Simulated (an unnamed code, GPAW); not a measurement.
# 1T-MnS2 under 1T-ZrO2, AA' in an electric field, part 2 of 3

Wanted: the out-of-plane polarisability of 1T-MnS2 under 1T-ZrO2, AA'.

GPAW 26.7.0 and the unnamed code; unnamed-code plane waves; layer without images along its normal, relaxation of atoms and in-plane cell, with D3(BJ) dispersion; PAW set soft_1 (the session's first sound run).

So far. Step 2 (Relaxing the atoms): The relaxation lowered the energy of the cell by 1.17 eV.

## Step 3: The slab's potential

With the geometry fixed, the planar mean of the potential gives the vacuum level on each side.

This step: GPAW, PAW setups; slab in vacuum (GPAW 26.7.0).

The cell differs from the one that the last finished run ended in (c 39.848 → 23.360 Å).

Input file run.py:

```python
import json
import numpy as np
from ase import Atoms
from gpaw import GPAW, PW

slab = Atoms(
    ['S', 'Mn', 'S', 'O', 'Zr', 'O'],
    positions=[
        [1.63780, 0.94559, 8.00000],
        [0.00000, 0.00000, 9.34664],
        [-0.00000, 1.89117, 10.68166],
        [1.63780, 0.94559, 13.44299],
        [-0.00000, 1.89117, 14.39620],
        [-0.00000, -0.00000, 15.36018]],
    cell=[[3.27561, -0.0, -0.0], [-1.6378, 2.83676, 0.0], [-0.0, 0.0, 23.3602]],
    pbc=[True, True, False],
    magmoms=[0.0, 4.0, 0.0, 0.0, 0.0, 0.0])

slab.calc = GPAW(mode=PW(500), xc='PBE', kpts={'size': (12, 12, 1), 'gamma': True},
                 occupations={'name': 'fermi-dirac', 'width': 0.05}, nbands='160%',
                 convergence={'density': 1e-05}, maxiter=200,
                 poissonsolver={'dipolelayer': 'xy'},
                 symmetry={'tolerance': 1e-3}, txt='slab.txt')
result = {}
energy = slab.get_potential_energy()
fermi = slab.calc.get_fermi_level()
v = slab.calc.get_electrostatic_potential().mean((0, 1)) - fermi
n = slab.calc.get_pseudo_density().mean((0, 1))
L = slab.cell[2, 2]
z = np.arange(len(v)) * L / len(v)
low, high = slab.positions[:, 2].min(), slab.positions[:, 2].max()
below, above = np.interp([low - 5.8, high + 5.8], z, v)
slopes = [np.interp(x, z, np.gradient(v, z)) for x in (low - 5.8, high + 5.8)]
eps = np.array([[slab.calc.get_eigenvalues(k, s) for k in range(len(slab.calc.get_ibz_k_points()))]
                for s in range(slab.calc.get_number_of_spins())]) - fermi
top, bottom = eps[eps < 0].max(), eps[eps > 0].min()
dipole = slab.get_dipole_moment()[2]
print(f'energy {energy:.4f} eV, Fermi level {fermi:.4f} eV, dipole {dipole:.5f} e A')
print(f'potential 5.8 A off the faces, from the Fermi level: lower {below:.4f} eV, upper {above:.4f} eV')
print(f'slope of the potential there: lower {slopes[0]:.5f}, upper {slopes[1]:.5f} eV/A')
print(f'nearest levels on the mesh: {top:.4f} and {bottom:.4f} eV')
print('magnetic moment', round(slab.get_magnetic_moment(), 3))
result.update(energy=energy, fermi=fermi, dipole=dipole, below=below, above=above, slopes=slopes, edges=[top, bottom],
              z=z.tolist(), v=v.tolist(), n=n.tolist(), positions=slab.positions.tolist(),
              forces=slab.get_forces(apply_constraint=False).tolist(), moments=slab.get_magnetic_moments().tolist())
json.dump(result, open('result.json', 'w'))
```

Started as:

```sh
OMP_NUM_THREADS=1 OPENBLAS_NUM_THREADS=1 python run.py
```

What it wrote:

```text
energy -46.2031 eV, Fermi level -0.5833 eV, dipole -0.00371 e A
potential 5.8 A off the faces, from the Fermi level: lower 5.7020 eV, upper 5.7659 eV
slope of the potential there: lower -0.00016, upper -0.00040 eV/A
nearest levels on the mesh: -0.0712 and 0.0161 eV
magnetic moment 2.864
```

This step gave:

| Item | Value |
| --- | --- |
| dipole along the normal | -0.003714 e·Å |
| levels nearest the Fermi level on the mesh | -0.07120, 0.01614 eV from the Fermi level |
| upper work function | 5.766 eV |
| lower work function | 5.702 eV |
| site moments | -0.008603, 2.736, -0.009434, 0.001551, 1.11e-4, 5.10e-5 μB |
| sum of the site moments | 2.720 μB |

The electrostatic potential energy of an electron (without an applied field's), less the Fermi level, planar mean by z:

```
z (Å)  electrostatic potential energy of an electron (without an applied field's), less the Fermi level, planar mean (eV)
  0.0                                                                                                                5.73
  0.5                                                                                                                5.70
  1.0                                                                                                                5.70
  1.5                                                                                                                5.70
  2.0                                                                                                                5.70
  2.5                                                                                                                5.70
  3.0                                                                                                                5.70
  3.5                                                                                                                5.70
  4.0                                                                                                                5.70
  4.5                                                                                                                5.70
  5.0                                                                                                                5.70
  5.5                                                                                                                5.68
  6.0                                                                                                                5.60
  6.5                                                                                                                5.26
  7.0                                                                                                                3.59
  7.5                                                                                                               -3.81
  8.0                                                                                                               -17.5
  8.5                                                                                                               -7.40
  9.0                                                                                                               -8.86
  9.5                                                                                                               -11.4
 10.0                                                                                                               -6.23
 10.5                                                                                                               -15.2
 11.0                                                                                                               -9.49
 11.5                                                                                                                1.95
 12.0                                                                                                                4.77
 12.5                                                                                                                4.63
 13.0                                                                                                               0.206
 13.5                                                                                                               -12.0
 14.0                                                                                                               -15.6
 14.5                                                                                                               -21.3
 15.0                                                                                                               -12.1
 15.5                                                                                                               -8.11
 16.0                                                                                                                3.08
 16.5                                                                                                                5.30
 17.0                                                                                                                5.68
 17.5                                                                                                                5.75
 18.0                                                                                                                5.76
 18.5                                                                                                                5.76
 19.0                                                                                                                5.76
 19.5                                                                                                                5.77
 20.0                                                                                                                5.77
 20.5                                                                                                                5.77
 21.0                                                                                                                5.77
 21.5                                                                                                                5.77
 22.0                                                                                                                5.77
 22.5                                                                                                                5.77
 23.0                                                                                                                5.76
```

The pseudo valence density, planar mean by z:

z (Å), pseudo valence density, planar mean (e/Å³) and a bar:
```
      4.5       0.00 
      5.0       0.00 
      5.5       0.00 
      6.0       0.00 
      6.5       0.02 
      7.0       0.11 ##
      7.5       0.34 ######
      8.0       0.39 #######
      8.5       0.50 #########
      9.0       1.10 ###################
      9.5       1.70 ##############################
     10.0       0.56 ##########
     10.5       0.45 ########
     11.0       0.39 #######
     11.5       0.19 ###
     12.0       0.06 #
     12.5       0.07 #
     13.0       0.39 #######
     13.5       0.87 ###############
     14.0       0.87 ###############
     14.5       1.14 ####################
     15.0       0.81 ##############
     15.5       0.76 #############
     16.0       0.20 ####
     16.5       0.03 #
     17.0       0.01 
     17.5       0.00 
     18.0       0.00
```

Site moment by atom:

| atom | site moment (μB) |
| --- | --- |
| S1 | -0.01 |
| Mn2 | 2.74 |
| S3 | -0.01 |
| O4 | 0.00 |
| Zr5 | 0.00 |
| O6 | 0.00 |

Force by atom:

```
atom  x (eV/Å)  y (eV/Å)  z (eV/Å)   size
  S1     0.000     0.000    -0.167  0.167
 Mn2     0.000     0.000    -0.044  0.044
  S3     0.000     0.000     0.054  0.054
  O4     0.000     0.000     0.176  0.176
 Zr5     0.000     0.000     0.109  0.109
  O6     0.000     0.000    -0.171  0.171
```

The potential is flat to 4.0e-4 eV/Å where it is read, so the vacuum is wide enough. The geometry is the other program's minimum (found with a dispersion term); here the largest force on a free atom is 0.18 eV/Å.

## Step 4: Field on

A uniform field along the normal polarises the slab; the atoms stay fixed, so this is the electronic response alone.

Edit run.py of step 3 so:

```diff
@@ -4,2 +4,3 @@
 from gpaw import GPAW, PW
+from gpaw.external import ConstantElectricField
 
@@ -22,2 +23,3 @@
                  poissonsolver={'dipolelayer': 'xy'},
+                 external=ConstantElectricField(-0.2, [0, 0, 1]),
                  symmetry={'tolerance': 1e-3}, txt='slab.txt')
```

What it wrote:

```text
energy -46.2110 eV, Fermi level -0.4452 eV, dipole -0.08310 e A
potential 5.8 A off the faces, from the Fermi level: lower 4.7610 eV, upper 6.3801 eV
slope of the potential there: lower -0.00016, upper -0.00043 eV/A
nearest levels on the mesh: -0.0707 and 0.0157 eV
magnetic moment 2.864
```

This step gave:

- dipole along the normal: -0.08310 e·Å
- levels nearest the Fermi level on the mesh: -0.07069, 0.01570 eV from the Fermi level
- site moments: -0.009547, 2.737, -0.008643, 0.001495, 1.36e-4, 5.56e-5 μB
- potential below the slab, the applied field's own ramp left out: 4.761 eV from the Fermi level
- potential above the slab, the applied field's own ramp left out: 6.380 eV from the Fermi level

Table of electrostatic potential energy of an electron (without an applied field's), less the Fermi level, planar mean by z:

z (Å), electrostatic potential energy of an electron (without an applied field's), less the Fermi level, planar mean (eV) and a bar from the least value:
```
      0.0        5.6 #############################
      0.5        4.8 ############################
      1.0        4.8 ############################
      1.5        4.8 ############################
      2.0        4.8 ############################
      2.5        4.8 ############################
      3.0        4.8 ############################
      3.5        4.8 ############################
      4.0        4.8 ############################
      4.5        4.8 ############################
      5.0        4.8 ############################
      5.5        4.7 ############################
      6.0        4.7 ############################
      6.5        4.3 ############################
      7.0        2.7 ##########################
      7.5       -4.6 ##################
      8.0      -18.2 ###
      8.5       -8.0 ##############
      9.0       -9.4 #############
      9.5      -11.9 ##########
     10.0       -6.6 ################
     10.5      -15.4 ######
     11.0       -9.6 ############
     11.5        1.9 #########################
     12.0        4.8 ############################
     12.5        4.7 ############################
     13.0        0.3 #######################
     13.5      -11.9 ##########
     14.0      -15.3 ######
     14.5      -21.0 
     15.0      -11.7 ##########
     15.5       -7.6 ###############
     16.0        3.6 ###########################
     16.5        5.9 #############################
     17.0        6.3 ##############################
     17.5        6.4 ##############################
     18.0        6.4 ##############################
     18.5        6.4 ##############################
     19.0        6.4 ##############################
     19.5        6.4 ##############################
     20.0        6.4 ##############################
     20.5        6.4 ##############################
     21.0        6.4 ##############################
     21.5        6.4 ##############################
     22.0        6.4 ##############################
     22.5        6.4 ##############################
     23.0        6.3 ##############################
```

Force by atom:

```csv
atom,x (eV/Å),y (eV/Å),z (eV/Å),size
S1,0.000,-0.001,-0.156,0.156
Mn2,0.000,0.000,-0.068,0.068
S3,0.000,0.001,0.067,0.067
O4,0.000,0.000,0.263,0.263
Zr5,0.000,0.000,-0.070,0.070
O6,0.000,0.000,-0.082,0.082
```

The dipole is now -0.0831 e Å, against -0.0037 in the run without a field.

[end of part 2 of 3]

[Logs are printed without paths, hosts, clocks, repeated set-up lines and the standing remarks that a program may print on its own settings, such as how far it seeks lower states.]

[Hosts, paths, dates, database ids (printed as entryN), source tags and the programs' standing remarks are cut or masked in the printed files.]
